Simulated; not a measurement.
# Ti(0001) / 5.0 Å / 1 layer Au(111) / 5.0 Å / Ti(0001) under bias, part 2 of 2

How does Ti(0001) / 5.0 Å / 1 layer Au(111) / 5.0 Å / Ti(0001) conduct as the bias rises, and where does the voltage fall?

unnamed code; plane-wave DFT, PBE, PAW files; density and current solved under bias between two reservoirs (Landauer), atoms on ideal sites.

So far. Step 2 (With a voltage probe of 50 meV): The biased cycles converged, and the potential of a lead differs from one period to the next by at most 49 meV, within some hundredths of an eV as wanted.

### Step 3. Coherent transport alone

The probe is taken away, which leaves coherent transport: elastic scattering and the film's resonances stay, the loss of phase and energy in the film goes, and states bound in the film are filled by rule, by the side they lie on.

The input, input.yaml:

```yaml
crystal:
  lattice:
    - [2.95, 0.0, 0.0]
    - [-1.475, 2.5547749412, 0.0]
    - [0.0, 0.0, 70.86]
  atoms:
    - { symbol: Ti, position: [0.3333333333, 0.6666666667, 0.0987863393] }
    - { symbol: Ti, position: [0.6666666667, 0.3333333333, 0.1318515382] }
    - { symbol: Ti, position: [0.3333333333, 0.6666666667, 0.1649167372] }
    - { symbol: Ti, position: [0.6666666667, 0.3333333333, 0.1979819362] }
    - { symbol: Ti, position: [0.3333333333, 0.6666666667, 0.2310471352] }
    - { symbol: Ti, position: [0.6666666667, 0.3333333333, 0.2641123342] }
    - { symbol: Ti, position: [0.3333333333, 0.6666666667, 0.2971775332] }
    - { symbol: Ti, position: [0.6666666667, 0.3333333333, 0.3302427321] }
    - { symbol: Ti, position: [0.3333333333, 0.6666666667, 0.3633079311] }
    - { symbol: Ti, position: [0.6666666667, 0.3333333333, 0.3963731301] }
    - { symbol: Ti, position: [0.3333333333, 0.6666666667, 0.4294383291] }
    - { symbol: Au, position: [0.6666666667, 0.3333333333, 0.5] }
    - { symbol: Ti, position: [0.3333333333, 0.6666666667, 0.5705616709] }
    - { symbol: Ti, position: [0.6666666667, 0.3333333333, 0.6036268699] }
    - { symbol: Ti, position: [0.3333333333, 0.6666666667, 0.6366920689] }
    - { symbol: Ti, position: [0.6666666667, 0.3333333333, 0.6697572679] }
    - { symbol: Ti, position: [0.3333333333, 0.6666666667, 0.7028224668] }
    - { symbol: Ti, position: [0.6666666667, 0.3333333333, 0.7358876658] }
    - { symbol: Ti, position: [0.3333333333, 0.6666666667, 0.7689528648] }
    - { symbol: Ti, position: [0.6666666667, 0.3333333333, 0.8020180638] }
    - { symbol: Ti, position: [0.3333333333, 0.6666666667, 0.8350832628] }
    - { symbol: Ti, position: [0.6666666667, 0.3333333333, 0.8681484618] }
    - { symbol: Ti, position: [0.3333333333, 0.6666666667, 0.9012136607] }
kpoints:
  mp_grid: { grid: [8, 8, 1] }
hamiltonian:
  xc: pbe
scf:
  occupations: { method: fermi_dirac, width: 0.1 }
  max_iter: 80
output:
  current_voltage:
    leads: [[4, 6], [16, 18]]
    bias: [0.5]
    kmesh: [14, 14]
    de: 0.036
    electrode_ends: [10, 12]
  write_potential: true
  write_density: true
  volumetric_format: npy
```

The run is started by

```console
dft run input.yaml --threads 4 --pin off --max-ram 15360MiB --backend cpu --events-out ev --progress --plain --runs-dir out
```

Numbers of over 12 decimals in the logs are rounded to 6 here.

Log:

```text
[...]
Crystal: 23 atoms, lattice volume = 534.042 Å³
Basis set: ecut = 420 eV, 10269 PW (Γ)
Bands: 170, of which v1, the nominal top of the filled ones, is band 142 counted from 1 (141 counted from 0)
Symmetry: 12 space group operations
[...]
k-points: 10 of 64 (time reversal used)
[...]
SCF iter   1: F=—  HF=-68138.492397 eV  |F-HF|=—  |Δ(HF+E_count)|=         —  Δρ=1.18e-2  dr2=3.08e1  ethr=1.77e-3  ⟨swp⟩=11.0  Hψ=8637  notcnv=0
[...]
SCF iter  11: F=-68138.178945 eV  HF=-68138.178945 eV  |F-HF|=2.31e-9  |Δ(HF+E_count)|=   7.77e-9  Δρ=8.62e-7  dr2=8.09e-9  ethr=3.53e-11  ⟨swp⟩=9.8  Hψ=4048  notcnv=0
SCF 1 converged in 11 iterations: F = -68138.178945 eV  dr2 = 8.09e-9
[...]
bias +0 V, iteration  1: dr2 3.43e-2 eV, mean Fermi level 9.1367 eV
bias +0 V, iteration  2: dr2 1.20e-3 eV, mean Fermi level 9.1385 eV
bias +0 V, iteration  3: dr2 4.73e-4 eV, mean Fermi level 9.1381 eV
bias +0 V, iteration  4: dr2 2.37e-5 eV, mean Fermi level 9.1384 eV
bias +0 V, iteration  5: dr2 1.33e-6 eV, mean Fermi level 9.1386 eV
bias +0 V, iteration  6: dr2 2.67e-7 eV, mean Fermi level 9.1386 eV
bias +0 V, iteration  7: dr2 4.67e-8 eV, mean Fermi level 9.1387 eV
bias +0.5 V, iteration  1: dr2 1.39e3 eV, mean Fermi level 9.1088 eV
bias +0.5 V, iteration  2: dr2 8.62e1 eV, mean Fermi level 9.1545 eV
bias +0.5 V, iteration  3: dr2 1.19e1 eV, mean Fermi level 9.1457 eV
bias +0.5 V, iteration  4: dr2 1.65e-1 eV, mean Fermi level 9.1502 eV
bias +0.5 V, iteration  5: dr2 1.98e-2 eV, mean Fermi level 9.1491 eV
bias +0.5 V, iteration  6: dr2 1.24e-3 eV, mean Fermi level 9.1497 eV
bias +0.5 V, iteration  7: dr2 6.90e-5 eV, mean Fermi level 9.1496 eV
bias +0.5 V, iteration  8: dr2 2.42e-5 eV, mean Fermi level 9.1497 eV
bias +0.5 V, iteration  9: dr2 3.34e-6 eV, mean Fermi level 9.1496 eV
bias +0.5 V, iteration 10: dr2 4.14e-7 eV, mean Fermi level 9.1496 eV
bias +0.5 V, iteration 11: dr2 1.34e-7 eV, mean Fermi level 9.1496 eV
bias +0.5 V, iteration 12: dr2 2.26e-8 eV, mean Fermi level 9.1496 eV
transmission: 96 of 912 steps passed
transmission: 188 of 912 steps passed
[...]
transmission: 912 of 912 steps passed
[...]
SCF converged after 11 iterations
Free energy (F): -68138.178945 eV
[...]
Internal energy: -68137.107127 eV  (E = F + TS)
E sigma→0 (E₀):  -68137.643036 eV
Entropy (-TS):   -1.071819 eV (-46.601 meV/atom)
Fermi energy:    9.138307 eV
[...]
--- Band table (eV; the first three rows and the last of 10) ---
  k-point 0: bands = [... 138 lower, 9.7887, 9.7887, 9.7887, 9.7887, 9.7937, 9.7937, 9.7937, 9.7937, ... 24 higher]
  k-point 1: bands = [... 138 lower, 9.4247, 9.4248, 9.4867, 9.4916, 9.5282, 9.5355, 9.5525, 9.5725, ... 24 higher]
  k-point 2: bands = [... 138 lower, 8.8825, 8.8832, 9.0986, 9.0993, 9.1017, 9.1209, 9.4268, 9.4288, ... 24 higher]
  k-point 9: bands = [... 138 lower, 8.6317, 8.8356, 8.8357, 8.8982, 8.8982, 9.0402, 9.0402, 9.1013, ... 24 higher]
--- Current–voltage curve ---
[...]
electrodes : end at 30.43 and 40.43 Å
  density    : 429 bands, filled at a thermal energy of 1.000e-1 eV; current at 300 K
[...]
At 0 V the conductance is 4.7169e-6 S, 6.2586e13 S/m².
```

It took 8.8 min on 4 threads of Arm Neoverse V1, shared host; peak memory 5.5 GiB; 33 min of CPU time.

Numbers from this step:

- conductance at 0 V: 6.26e13 S/m²
- conductance at 0 V per cell: 0.06088 G₀
- current at 0.5 V: 7.45e-7 A
- voltage drop at 0.5 V: 0.4832 V
- I/V at the lowest positive bias, per cell: 0.01923 G₀

Cell area 7.537 Å². The current through one cell, I by bias:

```csv
bias (V),"current through one cell, I (μA)"
0.000,0
0.500,0.745
```

Curves for up to five of the biases; the window between the two Fermi levels is ±V/2. The transmission per spin, zone mean by energy, zero at the mean Fermi level; read off at these points:

```csv
energy (eV),0 V,0.5 V
-0.540,-,9.4e-4
-0.504,-,8.6e-4
-0.468,-,0.00175
-0.432,-,0.00281
-0.396,-,0.00315
-0.360,-,0.00272
-0.324,-,0.00205
-0.288,0.0177,0.00136
-0.252,0.0263,0.00114
-0.216,0.0368,0.00923
-0.180,0.0415,0.0105
-0.144,0.0576,0.00889
-0.108,0.0531,0.0331
-0.072,0.0442,0.0140
-0.036,0.0487,0.00939
0.000,0.0692,0.00608
0.036,0.0670,0.00327
0.072,0.0654,0.0514
0.108,0.0608,0.0408
0.144,0.0488,0.0363
0.180,0.0521,0.0351
0.216,0.0611,0.0311
0.252,0.0409,0.0274
0.288,0.0371,0.0266
0.324,-,0.0251
0.360,-,0.0472
0.396,-,0.0218
0.432,-,0.0164
0.468,-,0.0156
0.504,-,0.0132
0.540,-,0.0136
```

Open channels of the leads at 0 V, zone mean against energy, zero at the Fermi level:

```csv
energy (eV),channels left,channels right
-0.288,0.582,0.582
-0.252,0.582,0.582
-0.216,0.429,0.429
-0.180,0.459,0.459
-0.144,0.551,0.551
-0.108,0.735,0.735
-0.072,0.704,0.704
-0.036,0.643,0.643
0.000,0.653,0.653
0.036,0.653,0.653
0.072,0.592,0.592
0.108,0.617,0.617
0.144,0.745,0.745
0.180,1.05,1.05
0.216,1.05,1.05
0.252,1.02,1.02
0.288,0.990,0.990
```

Hartree potential energy less that at 0 V, planar mean, 0.5 V against z:

z (Å), Hartree potential energy less that at 0 V, planar mean, 0.5 V (eV) and a bar from the least value:
```
      0.0      0.011 ###############
      2.5      0.145 #######################
      5.0      0.260 ##############################
      7.5      0.261 ##############################
     10.0      0.261 ##############################
     12.5      0.261 ##############################
     15.0      0.259 ##############################
     17.5      0.256 ##############################
     20.0      0.254 ##############################
     22.5      0.249 #############################
     25.0      0.243 #############################
     27.5      0.248 #############################
     30.0      0.251 #############################
     32.5      0.106 #####################
     35.0     -0.135 #######
     37.5     -0.165 #####
     40.0     -0.228 #
     42.5     -0.227 #
     45.0     -0.232 #
     47.5     -0.233 #
     50.0     -0.233 #
     52.5     -0.235 #
     55.0     -0.237 #
     57.5     -0.238 
     60.0     -0.239 
     62.5     -0.240 
     65.0     -0.247 
     67.5     -0.168 #####
     70.0     -0.035 #############
```

The conductance at 0 V is 6.3e13 S/m², 0.59 % over the 6.2e13 S/m² of the last finished run.

### Step 4. Outcome

- conductance at 0 V, with the probe: 6.2e13 S/m²
- current density at 0.5 V, with the probe: 1.06e13 A/m²
- voltage drop at 0.5 V, with the probe: 0.483 V

In words: With the voltage probe the junction passes 1.1e13 A/m² at 0.5 V and has a conductance of 6.2e13 S/m² at 0 V. With 0.061 G0 per surface cell the junction lies between tunnelling and contact. 96.6 % of the bias falls between the cuts in the two leads at 0.5 V, the rest at the reservoirs. The conductance at 0 V is 2.9 times I/V at 0.5 V: with the probe the transmission lists the coherent part alone, so this isn't traced here. On every other k-point the current with the probe differs by up to 11 % (at 0.5 V), so the mesh isn't converged. On every other k-point the current without the probe differs by up to 12 % (at 0.5 V), so the mesh isn't converged. With the voltage probe the current at 0.5 V is 1.07 times that of coherent transport alone, a difference no larger than the currents' own change on the half mesh. Spin-orbit coupling is left out, which matters for Au. Au(111) is stretched by 2.3 % in plane to fit Ti(0001).

[Logs are printed without paths, hosts, clocks, repeated set-up lines and the standing remarks that a program may print on its own settings, such as how far it seeks lower states.]

[Hosts, paths, dates, database ids (printed as entryN), source tags and the programs' standing remarks are cut or masked in the printed files.]
